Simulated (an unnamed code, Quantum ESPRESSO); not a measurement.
# honeycomb GeSe, 1 layer: capacitance across a vacuum gap, part 2 of 5

Aim: potential against charge for honeycomb GeSe, 1 layer facing a metal electrode, and the capacitance that follows.

Quantum ESPRESSO 7.5; plane-wave DFT, PBE, GBRV ultrasoft pseudopotentials; geometry by the unnamed code with PAW datasets.

So far. Step 2 (Relaxation with the unnamed code): Little changed from the start: no atom moved by 0.005 Å and no cell edge by 0.1 %.

### 3. Self-consistent run: charge -0.035 e

ESM with bc3 puts vacuum below and a metal electrode at the cell's upper end, z = c/2, which holds the counter charge and sets the zero of potential. tot_charge counts missing electrons, so a negative value adds electrons. The energies and forces that the log prints for charged cells are not used here.

Level of this step: plane-wave DFT, PBE, GBRV ultrasoft pseudopotentials (Quantum ESPRESSO 7.5).

Contents of q0.in:

```
&control
  prefix = 'q0'
  outdir = './out'
  pseudo_dir = './pseudo'
  calculation = 'scf'
  tprnfor = .true.
/
&system
  ibrav = 0
  nat = 2
  ntyp = 2
  ecutwfc = 40
  ecutrho = 200
  occupations = 'smearing'
  smearing = 'fd'
  degauss = 0.004
  assume_isolated = 'esm'
  esm_bc = 'bc3'
  tot_charge = -0.035
/
&electrons
  conv_thr = 1e-08
  mixing_beta = 0.4
  electron_maxstep = 120
  mixing_mode = 'local-TF'
/
ATOMIC_SPECIES
  Se  78.9710  se_pbe_v1.uspp.F.UPF
  Ge  72.6300  ge_pbe_v1.4.uspp.F.UPF
CELL_PARAMETERS angstrom
  3.67022841342728 0.00000000000000 -0.00000000000000
  -1.83511420671364 3.17851104371948 -0.00000000000000
  -0.00000000000000 -0.00000000000000 17.45000000000000
ATOMIC_POSITIONS crystal
  Se  0.666666666667 0.333333333333 0.130586906437
  Ge  0.333333333333 0.666666666667 0.213252635110
K_POINTS automatic
  30 30 1 0 0 0
```

Started as:

```
$ OMP_NUM_THREADS=1 mpirun -n 4 pw.x -nk 4 -in q0.in > q0.out
```

Output:

```text
Program PWSCF v.7.5 starts
[citation notice left out]

     Parallel version (MPI & OpenMP), running on       4 processor cores
     Number of MPI processes:                 4
     Threads/MPI process:                     1

     MPI processes distributed on     1 nodes
[...]
Current dimensions of program PWSCF are:
     Max number of different atomic species (ntypx) = 10
     Max number of k-points (npk) =  40000
     Max angular momentum in pseudopotentials (lmaxx) =  4
     Message from routine setup:
     using ibrav=0 with symmetry is DISCOURAGED, use correct ibrav instead

     K-points division:     npool     =       4
     Subspace diagonalization in iterative solution of the eigenvalue problem:
     a serial algorithm will be used

     G-vector sticks info
     --------------------
     sticks:   dense  smooth     PW     G-vecs:    dense   smooth      PW
     Sum         661     517    163                65633    46717    7771

     Using Slab Decomposition

     bravais-lattice index     =            0
     lattice parameter (alat)  =       6.9357  a.u.
     unit-cell volume          =    1373.7536 (a.u.)^3
     number of atoms/cell      =            2
     number of atomic types    =            2
     number of electrons       =        20.04
     number of Kohn-Sham states=           14
     kinetic-energy cutoff     =      40.0000  Ry
     charge density cutoff     =     200.0000  Ry
     scf convergence threshold =      1.0E-08
     mixing beta               =       0.4000
     number of iterations used =            8  local-TF  mixing
     Exchange-correlation=  SLA  PW   PBX  PBC
                           (   1   4   3   4   0   0   0)

     Effective Screening Medium Method
     =================================
     Boundary Conditions: Vacuum-Slab-Metal
     total charge in unit cell        =  -0.0350
     grid points for fit at edges     =        4

     celldm(1)=   6.935727  celldm(2)=   0.000000  celldm(3)=   0.000000
     celldm(4)=   0.000000  celldm(5)=   0.000000  celldm(6)=   0.000000

     crystal axes: (cart. coord. in units of alat)
               a(1) = (   1.000000   0.000000  -0.000000 )
               a(2) = (  -0.500000   0.866025  -0.000000 )
               a(3) = (  -0.000000  -0.000000   4.754472 )

     reciprocal axes: (cart. coord. in units 2 pi/alat)
               b(1) = (  1.000000  0.577350  0.000000 )
               b(2) = (  0.000000  1.154701  0.000000 )
               b(3) = (  0.000000  0.000000  0.210328 )

     PseudoPot. # 1 for Se read from file:
     ./pseudo/se_pbe_v1.uspp.F.UPF
     Pseudo is Ultrasoft + core correction, Zval =  6.0
     Generated by new atomic code, or converted to UPF format
     Using radial grid of  877 points,  6 beta functions with:
                l(1) =   0
                l(2) =   0
                l(3) =   1
                l(4) =   1
                l(5) =   2
                l(6) =   2
     Q(r) pseudized with  8 coefficients,  rinner =    1.300   1.300   1.300
                                                       1.300   1.300

     PseudoPot. # 2 for Ge read from file:
     ./pseudo/ge_pbe_v1.4.uspp.F.UPF
     Pseudo is Ultrasoft + core correction, Zval = 14.0
     Generated by new atomic code, or converted to UPF format
     Using radial grid of  873 points,  6 beta functions with:
                l(1) =   0
                l(2) =   0
                l(3) =   1
                l(4) =   1
                l(5) =   2
                l(6) =   2
     Q(r) pseudized with  8 coefficients,  rinner =    1.400   1.400   1.400
                                                       1.400   1.400

     atomic species   valence    mass     pseudopotential
     Se                6.00    78.97100     Se( 1.00)
     Ge               14.00    72.63000     Ge( 1.00)

      6 Sym. Ops. (no inversion) found

   Cartesian axes

     site n.     atom                  positions (alat units)
         1        Se     tau(   1) = (   0.5000000   0.2886751   0.6208719  )
         2        Ge     tau(   2) = (  -0.0000000   0.5773503   1.0139038  )

     number of k points=    91  Fermi-Dirac smearing, width (Ry)=  0.0040
                       cart. coord. in units 2pi/alat
        k(    1) = (   0.0000000   0.0000000   0.0000000), wk =   0.0022222
        k(    2) = (   0.0000000   0.0384900   0.0000000), wk =   0.0133333
        k(    3) = (   0.0000000   0.0769800   0.0000000), wk =   0.0133333
        k(    4) = (   0.0000000   0.1154701   0.0000000), wk =   0.0133333
        k(    5) = (   0.0000000   0.1539601   0.0000000), wk =   0.0133333
        k(    6) = (   0.0000000   0.1924501   0.0000000), wk =   0.0133333
        k(    7) = (   0.0000000   0.2309401   0.0000000), wk =   0.0133333
        k(    8) = (   0.0000000   0.2694301   0.0000000), wk =   0.0133333
        k(    9) = (   0.0000000   0.3079201   0.0000000), wk =   0.0133333
        k(   10) = (   0.0000000   0.3464102   0.0000000), wk =   0.0133333
[...]
k(   91) = (   0.3333333   0.5773503   0.0000000), wk =   0.0044444

     Dense  grid:    65633 G-vectors     FFT dimensions: (  32,  32, 150)

     Smooth grid:    46717 G-vectors     FFT dimensions: (  27,  27, 135)

     Initial potential from superposition of free atoms

     starting charge      19.9991, renormalised to      20.0350

     negative rho (up, down):  2.156E-04 0.000E+00
     Starting wfcs are   13 randomized atomic wfcs +    1 random wfcs

     Self-consistent Calculation

     iteration #  1     ecut=    40.00 Ry     beta= 0.40
     Davidson diagonalization with overlap
     c_bands:  1 eigenvalues not converged
     c_bands:  1 eigenvalues not converged
     c_bands:  1 eigenvalues not converged
     c_bands:  1 eigenvalues not converged
     ethr =  1.00E-02,  avg # of iterations = 16.7

     Threshold (ethr) on eigenvalues was too large:
     Diagonalizing with lowered threshold

     Davidson diagonalization with overlap
     c_bands:  1 eigenvalues not converged
     c_bands:  1 eigenvalues not converged
     ethr =  1.75E-04,  avg # of iterations = 15.6

     negative rho (up, down):  5.689E-05 0.000E+00

     total energy              =    -257.28563576 Ry
     estimated scf accuracy    <       0.02708358 Ry

     iteration #  2     ecut=    40.00 Ry     beta= 0.40
[...]
negative rho (up, down):  5.030E-05 0.000E+00

[...]
total energy              =    -257.28128525 Ry
     estimated scf accuracy    <       0.01397335 Ry

     iteration #  3     ecut=    40.00 Ry     beta= 0.40
[...]
c_bands:  1 eigenvalues not converged
[...]
negative rho (up, down):  3.424E-05 0.000E+00

[...]
total energy              =    -257.28471435 Ry
     estimated scf accuracy    <       0.00195008 Ry

     iteration #  4     ecut=    40.00 Ry     beta= 0.40
[...]
c_bands:  1 eigenvalues not converged
     c_bands:  1 eigenvalues not converged
     c_bands:  1 eigenvalues not converged
     c_bands:  1 eigenvalues not converged
     c_bands:  1 eigenvalues not converged
     c_bands:  1 eigenvalues not converged
     c_bands:  1 eigenvalues not converged
     c_bands:  1 eigenvalues not converged
     c_bands:  1 eigenvalues not converged
     c_bands:  1 eigenvalues not converged
[...]
negative rho (up, down):  2.951E-05 0.000E+00

[...]
total energy              =    -257.28632271 Ry
     estimated scf accuracy    <       0.00062769 Ry

     iteration #  5     ecut=    40.00 Ry     beta= 0.40
[...]
c_bands:  1 eigenvalues not converged
     c_bands:  1 eigenvalues not converged
     c_bands:  1 eigenvalues not converged
     c_bands:  1 eigenvalues not converged
     c_bands:  1 eigenvalues not converged
[...]
negative rho (up, down):  1.725E-05 0.000E+00

[...]
total energy              =    -257.28650823 Ry
     estimated scf accuracy    <       0.00021578 Ry

     iteration #  6     ecut=    40.00 Ry     beta= 0.40
[...]
c_bands:  1 eigenvalues not converged
     c_bands:  2 eigenvalues not converged
     c_bands:  1 eigenvalues not converged
[...]
negative rho (up, down):  8.536E-06 0.000E+00

[...]
total energy              =    -257.28667178 Ry
     estimated scf accuracy    <       0.00007316 Ry

     iteration #  7     ecut=    40.00 Ry     beta= 0.40
[...]
negative rho (up, down):  6.275E-06 0.000E+00

[...]
total energy              =    -257.28677727 Ry
     estimated scf accuracy    <       0.00002367 Ry

     iteration #  8     ecut=    40.00 Ry     beta= 0.40
[...]
c_bands:  1 eigenvalues not converged
     c_bands:  1 eigenvalues not converged
[...]
negative rho (up, down):  1.666E-05 0.000E+00

[...]
total energy              =    -257.28677516 Ry
     estimated scf accuracy    <       0.00001238 Ry

     iteration #  9     ecut=    40.00 Ry     beta= 0.40
[...]
negative rho (up, down):  5.173E-05 0.000E+00

[...]
total energy              =    -257.28676929 Ry
     estimated scf accuracy    <       0.00001016 Ry

     iteration # 10     ecut=    40.00 Ry     beta= 0.40
[...]
negative rho (up, down):  1.042E-04 0.000E+00

[...]
total energy              =    -257.28675127 Ry
     estimated scf accuracy    <       0.00000516 Ry

     iteration # 11     ecut=    40.00 Ry     beta= 0.40
[...]
negative rho (up, down):  2.596E-04 0.000E+00

[...]
total energy              =    -257.28669623 Ry
     estimated scf accuracy    <       0.00000218 Ry

     iteration # 12     ecut=    40.00 Ry     beta= 0.40
[...]
negative rho (up, down):  2.367E-04 0.000E+00

[...]
total energy              =    -257.28669309 Ry
     estimated scf accuracy    <       0.00000016 Ry

     iteration # 13     ecut=    40.00 Ry     beta= 0.40
[...]
negative rho (up, down):  2.065E-04 0.000E+00

[...]
total energy              =    -257.28668064 Ry
     estimated scf accuracy    <       0.00000007 Ry

     iteration # 14     ecut=    40.00 Ry     beta= 0.40
[...]
c_bands:  1 eigenvalues not converged
[...]
negative rho (up, down):  2.177E-04 0.000E+00

[...]
total energy              =    -257.28665895 Ry
     estimated scf accuracy    <       0.00000003 Ry

     iteration # 15     ecut=    40.00 Ry     beta= 0.40
[...]
negative rho (up, down):  2.160E-04 0.000E+00

[...]
End of self-consistent calculation

          k = 0.0000 0.0000 0.0000 (  5773 PWs)   bands (ev):

   -27.2793 -27.2793 -27.2322 -27.2322 -27.2198 -16.9804 -10.0081  -3.9707
    -3.7670  -3.7670  -1.2838   0.8440   0.9145   0.9145

          k = 0.0000 0.0385 0.0000 (  5761 PWs)   bands (ev):

   -27.2794 -27.2792 -27.2323 -27.2323 -27.2197 -16.9691 -10.0045  -4.0160
    -3.8330  -3.7892  -1.1890   0.8533   0.8769   0.9359

          k = 0.0000 0.0770 0.0000 (  5790 PWs)   bands (ev):

   -27.2795 -27.2787 -27.2327 -27.2323 -27.2195 -16.9353  -9.9944  -4.2628
    -3.8686  -3.8535  -0.9692   0.7286   0.9422   0.9957

          k = 0.0000 0.1155 0.0000 (  5812 PWs)   bands (ev):

   -27.2797 -27.2780 -27.2332 -27.2324 -27.2191 -16.8796  -9.9804  -4.6464
    -3.9529  -3.8513  -0.7549   0.5936   1.0649   1.0831

          k = 0.0000 0.1540 0.0000 (  5826 PWs)   bands (ev):

   -27.2800 -27.2771 -27.2338 -27.2325 -27.2185 -16.8028  -9.9671  -5.0684
    -4.0782  -3.8205  -0.6739   0.5485   1.1829   1.2317

          k = 0.0000 0.1925 0.0000 (  5820 PWs)   bands (ev):

   -27.2804 -27.2759 -27.2346 -27.2327 -27.2178 -16.7063  -9.9611  -5.4842
    -4.2194  -3.7886  -0.7651   0.6241   1.2792   1.4277

[...]
the Fermi energy is    -1.4548 ev

!    total energy              =    -257.28665596 Ry
     estimated scf accuracy    <          4.0E-09 Ry
     smearing contrib. (-TS)   =      -0.00038355 Ry
     internal energy E=F+TS    =    -257.28627241 Ry

     The total energy is F=E-TS. E is the sum of the following terms:
     one-electron contribution =   -2407.38888923 Ry
     hartree contribution      =    1212.15871523 Ry
     xc contribution           =     -87.88632700 Ry
     ewald contribution        =    1025.83022859 Ry

     convergence has been achieved in  15 iterations

     negative rho (up, down):  2.160E-04 0.000E+00

     Forces acting on atoms (cartesian axes, Ry/au):

     atom    1 type  1   force =     0.00000000    0.00000000    0.00140471
     atom    2 type  2   force =     0.00000000    0.00000000   -0.00140296

     Total force =     0.001985     Total SCF correction =     0.000379
     SCF correction compared to forces is large: reduce conv_thr to get better values

[...]
=------------------------------------------------------------------------------=
   JOB DONE.
=------------------------------------------------------------------------------=
[...]
```

Read from the output:

| Quantity | Value |
| --- | --- |
| Fermi energy | -1.455 eV |
| vacuum line at the lower end of the cell, over the Fermi level | 3.843 eV |
| slope of the potential above | -0.5391 eV/Å |
| vacuum line at the upper end of the cell, over the Fermi level | 1.456 eV |

Electrostatic potential energy of an electron; zero at the Fermi level. Potential energy, planar mean against z:

| z (Å) | potential energy, planar mean (eV) |
| --- | --- |
| -8.5 | 3.84 |
| -8.0 | 3.84 |
| -7.5 | 3.84 |
| -7.0 | 3.84 |
| -6.5 | 3.84 |
| -6.0 | 3.84 |
| -5.5 | 3.84 |
| -5.0 | 3.84 |
| -4.5 | 3.84 |
| -4.0 | 3.84 |
| -3.5 | 3.84 |
| -3.0 | 3.84 |
| -2.5 | 3.84 |
| -2.0 | 3.84 |
| -1.5 | 3.84 |
| -1.0 | 3.84 |
| -0.5 | 3.82 |
| 0.0 | 3.78 |
| 0.5 | 3.60 |
| 1.0 | 2.81 |
| 1.5 | -0.589 |
| 2.0 | -10.8 |
| 2.5 | -12.8 |
| 3.0 | -6.83 |
| 3.5 | -8.46 |
| 4.0 | -7.40 |
| 4.5 | -1.49 |
| 5.0 | 1.97 |
| 5.5 | 2.75 |
| 6.0 | 2.79 |
| 6.5 | 2.62 |
| 7.0 | 2.38 |
| 7.5 | 2.12 |
| 8.0 | 1.85 |
| 8.5 | 1.58 |

The run needed 15 iterations to bring the estimated error under 1e-08 Ry.

Inside the slab this potential holds the local part of the pseudopotentials, which can be repulsive at the nuclei; only its value in the vacuum has a meaning of its own.

Gauss's law asks for a slope of 180.95 q/A = -0.543 eV/Å in the gap; the run gives -0.539.

### 4. SCF with pw.x: charge -0.0175 e

The charge is stepped; where the run before has converged, its density is the start.

q1.in is the input of step 3 with these lines changed:

```diff
@@ -1,3 +1,3 @@
 &control
-  prefix = 'q0'
+  prefix = 'q1'
   outdir = './out'
@@ -18,3 +18,3 @@
   esm_bc = 'bc3'
-  tot_charge = -0.035
+  tot_charge = -0.0175
 /
@@ -25,2 +25,3 @@
   mixing_mode = 'local-TF'
+  startingpot = 'file'
 /
```

Started as:

```
$ cp -r out/q0.save out/q1.save
$ OMP_NUM_THREADS=1 mpirun -n 4 pw.x -nk 4 -in q1.in > q1.out
```

Output:

```text
[banner, memory and clock lines left out]
Program PWSCF v.7.5 starts
[...]
Message from routine setup:
[...]
number of electrons       =        20.02
     number of Kohn-Sham states=           14
     kinetic-energy cutoff     =      40.0000  Ry
     charge density cutoff     =     200.0000  Ry
[...]
number of k points=    91  Fermi-Dirac smearing, width (Ry)=  0.0040
[...]
Dense  grid:    65633 G-vectors     FFT dimensions: (  32,  32, 150)
[...]
The initial density is read from file :
[...]
negative rho (up, down):  2.158E-04 0.000E+00
     Starting wfcs are   13 randomized atomic wfcs +    1 random wfcs
[...]
negative rho (up, down):  1.722E-04 0.000E+00
[...]
estimated scf accuracy    <       0.00391949 Ry
[...]
negative rho (up, down):  1.618E-04 0.000E+00
[...]
estimated scf accuracy    <       0.00185664 Ry
[...]
negative rho (up, down):  8.357E-05 0.000E+00
[...]
estimated scf accuracy    <       0.00017891 Ry
[...]
negative rho (up, down):  8.052E-05 0.000E+00
[...]
estimated scf accuracy    <       0.00010896 Ry
[...]
negative rho (up, down):  4.956E-05 0.000E+00
[...]
estimated scf accuracy    <       0.00007632 Ry
[...]
negative rho (up, down):  3.764E-05 0.000E+00
[...]
estimated scf accuracy    <       0.00001140 Ry
[...]
negative rho (up, down):  4.264E-05 0.000E+00
[...]
estimated scf accuracy    <       0.00000565 Ry
[...]
negative rho (up, down):  1.148E-04 0.000E+00
[...]
estimated scf accuracy    <       0.00000405 Ry
[...]
negative rho (up, down):  1.177E-04 0.000E+00
[...]
estimated scf accuracy    <       0.00000174 Ry
[...]
negative rho (up, down):  1.925E-04 0.000E+00
[...]
estimated scf accuracy    <       0.00000080 Ry
[...]
negative rho (up, down):  1.926E-04 0.000E+00
[...]
estimated scf accuracy    <       0.00000070 Ry
[...]
negative rho (up, down):  2.042E-04 0.000E+00
[...]
estimated scf accuracy    <       0.00000076 Ry
[...]
negative rho (up, down):  2.136E-04 0.000E+00
[...]
estimated scf accuracy    <       0.00000018 Ry
[...]
negative rho (up, down):  2.122E-04 0.000E+00
[...]
estimated scf accuracy    <       0.00000002 Ry
[...]
negative rho (up, down):  2.233E-04 0.000E+00
[...]
the Fermi energy is    -2.4188 ev
!    total energy              =    -257.28403281 Ry
     estimated scf accuracy    <          5.6E-09 Ry
     smearing contrib. (-TS)   =      -0.00023969 Ry
     internal energy E=F+TS    =    -257.28379312 Ry
[...]
one-electron contribution =   -2406.00342186 Ry
     hartree contribution      =    1210.77005179 Ry
     xc contribution           =     -87.88065163 Ry
     ewald contribution        =    1025.83022859 Ry
     convergence has been achieved in  15 iterations
     negative rho (up, down):  2.233E-04 0.000E+00
[...]
Total force =     0.000582     Total SCF correction =     0.000067
[...]
```

Numbers from this step:

```
Fermi energy                                                   : -2.419 eV
vacuum line at the lower end of the cell, over the Fermi level : 3.862 eV
slope of the potential above                                   : -0.2692 eV/Å
vacuum line at the upper end of the cell, over the Fermi level : 2.420 eV
```

The electrode's potential over the Fermi level goes from 1.456 to 2.420 eV, the far face's from 3.843 to 3.862 eV.

(Continued in part 3 of 5.)

[Logs are printed without paths, hosts, clocks, repeated set-up lines and the standing remarks that a program may print on its own settings, such as how far it seeks lower states.]

[Hosts, paths, dates, database ids (printed as entryN), source tags and the programs' standing remarks are cut or masked in the printed files.]

[Maps of the electrostatic potential energy from the unnamed code leave out the sawtooth potential of an applied field or a dipole correction, so their vacuum need not be flat; planar profiles and work functions include it.]
